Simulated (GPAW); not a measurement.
Entries from a set of simulations; values are calculated unless marked as measured.

**Core-hole calculation of the S K edge in zinc-blende (ZnS)₁₋ₓ(CdS)ₓ at x = 0.875**

The cell holds 16 atoms: 7 Cd, 8 S and 1 Zn. Its edges and angles: a = 8.158 Å, b = 8.158 Å, c = 8.158 Å, α = 60.0°, β = 60.0°, γ = 60.0°. 16-atom zinc-blende cell, 7 of 8 Zn sites taken by Cd at random, lattice constants typed for the ends and interpolated (Vegard), atoms relaxed.

```yaml
method: X-ray absorption from dipole matrix elements to empty bands, plane-wave PAW LDA (and 2 further levels or steps)
program: GPAW 26.7.0
settings_of_one_run: absorber element S, edge K, core hole XCH, cutoff 400 eV, 3×3×3 k-mesh, smearing width 0.04 eV, charge keyword -1 e, hole distance 8.158 Å, k mesh spectrum 4×4×4, empty bands 196, core width tabulated 0.59 eV
cost: 6 runs, 28 min in all on 4 MPI ranks of Arm Neoverse V1, shared host (the runs of this entry)
absorber_and_edge: S K, atom 2 of the ground-state input (counted from 1)
surroundings: 1 Cd at 2.49 Å and 3 Cd at 2.50 Å (tetrahedral)
highest_intensity_below_16_ev: 3.2 eV above the zero, height 2.11
photon_energy_of_the_zero_with_the_added_terms: 2457.5 eV (raw 2474.3 eV; LDA puts this hole about 9 eV below PBE, itself good to a few eV)
```

The S K edge of atom 2, with 1 Cd at 2.49 Å and 3 Cd at 2.50 Å (tetrahedral), has its highest intensity of the first 16 eV at 3.2 eV above the zero, near 2461 eV in photon energy (LDA puts this hole about 9 eV below PBE, itself good to a few eV), 2.1 times the mean level of the first 20 eV (Gaussian full width 0.9 eV up to 4 eV, rising linearly to 3.5 eV at 25 eV). The mesh is coarse (0.24 Å⁻¹ between points), so small maxima may be mesh ripples.

[Logs are printed without paths, hosts, clocks, repeated set-up lines and the standing remarks that a program may print on its own settings, such as how far it seeks lower states.]

[Hosts, paths, dates, database ids (printed as entryN), source tags and the programs' standing remarks are cut or masked in the printed files.]

[Lists of maxima count a maximum above −3 eV only where it reaches 4 % of the highest in the window and stands out from its surroundings by 2 % of it (1.5 % where it reaches 55 %); shoulders and weaker maxima are passed over, and of the rest the first, up to two pre-edge ones and the few strongest are named.]
